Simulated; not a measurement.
# Sc2NF2 monolayer: heat capacity C_V against temperature, fitted and tested on a withheld row

System: Sc2NF2 monolayer, 1 N, 2 Sc and 2 F in the cell. Cell as run: a = 3.120, b = 3.120, c = 33.200 Å, angles 90.0, 90.0, 120.0°, 5 atoms. From the study “Sc2NF2 monolayer: phonons and vibrational spectra”.

Method: DFT LDA, scalar-relativistic, plane waves, PAW. Settings shared by all rows: cutoff 420 eV, 20×20×1 k-mesh, 4×4×1 q-mesh, Methfessel-Paxton occupations, smearing width 0.15 eV. Values taken over the cell's volume include its vacuum. The program's warnings: symmetry narrowed by fft grid. The phonon runs are without spin polarisation, although the cell has an odd electron count. In a sheet or slab the interpolated bending branch near Γ is rough, since the rotational sum rule isn't imposed. The starting cell was built on a prototype and not taken from a measurement. These are harmonic frequencies at zero temperature: anharmonic shifts, linewidths and thermal expansion are left out.

Harmonic thermodynamic functions per atom, from the density of states. Interpolated from a 4×4×1 q mesh.

Results; the value marked ? is withheld:

```
temperature (K)  heat capacity C_V (J/mol-atom/K)
              0                              0.00
            100                              6.66
            200                             15.77
            300                             19.93
            400                             21.87
            500                             22.89
            600                                 ?
            700                             23.85
            800                             24.10
            900                             24.27
           1000                             24.39
```

Q: What heat capacity C_V should the row at temperature = 600 K hold? Fit a suitable law to the other rows.

**Law.** At high temperature the harmonic heat capacity approaches 3R as C_V = 3R (1 − Θ²/20T² + b/T⁴), a parabola in 1/T², with Θ the second-moment Debye temperature. Only rows above 0.85 × 3R are used. In symbols, C_V = c0 + c1 w + c2 w², w = 10⁴/T², with heat capacity C_V in J/mol-atom/K.

**Fit.** Least squares on 6 rows gives c0 = 24.9287, c1 = -54.5952 and c2 = 90.5036.

```
temperature (K)         w  computed     fit  computed − fit
            400    0.0625     21.87  21.870           0.000
            500      0.04     22.89  22.890           0.000
            700  0.020408     23.85  23.852          -0.002
            800  0.015625     24.10  24.098           0.002
            900  0.012346     24.27  24.268           0.002
           1000      0.01     24.39  24.392          -0.002
```

The intercept, 24.93, stands against 3R = 24.94 J/(mol K). From the linear term, Θ = √(−20 × 10⁴ c1 / c0) = 662 K.

**Prediction.** At temperature = 600 K, w = 0.027778, so the law predicts 23.482 J/mol-atom/K. The computed value is 23.48 J/mol-atom/K, within one unit of its last digit of the prediction. The row lies between fitted rows, so this is an interpolation. The miss is of the size of the rounding of the printed values.

Run time: 17 min on 8 threads of Arm Neoverse V1, shared host (DFPT phonons, LDA, Sc2NF2, 5 atoms, k-mesh 20×20×1, cutoff 420 eV, q-mesh 4×4×1).

[Logs are printed without paths, hosts, clocks, repeated set-up lines and the standing remarks that a program may print on its own settings, such as how far it seeks lower states.]

[Hosts, paths, dates, database ids (printed as entryN), source tags and the programs' standing remarks are cut or masked in the printed files.]
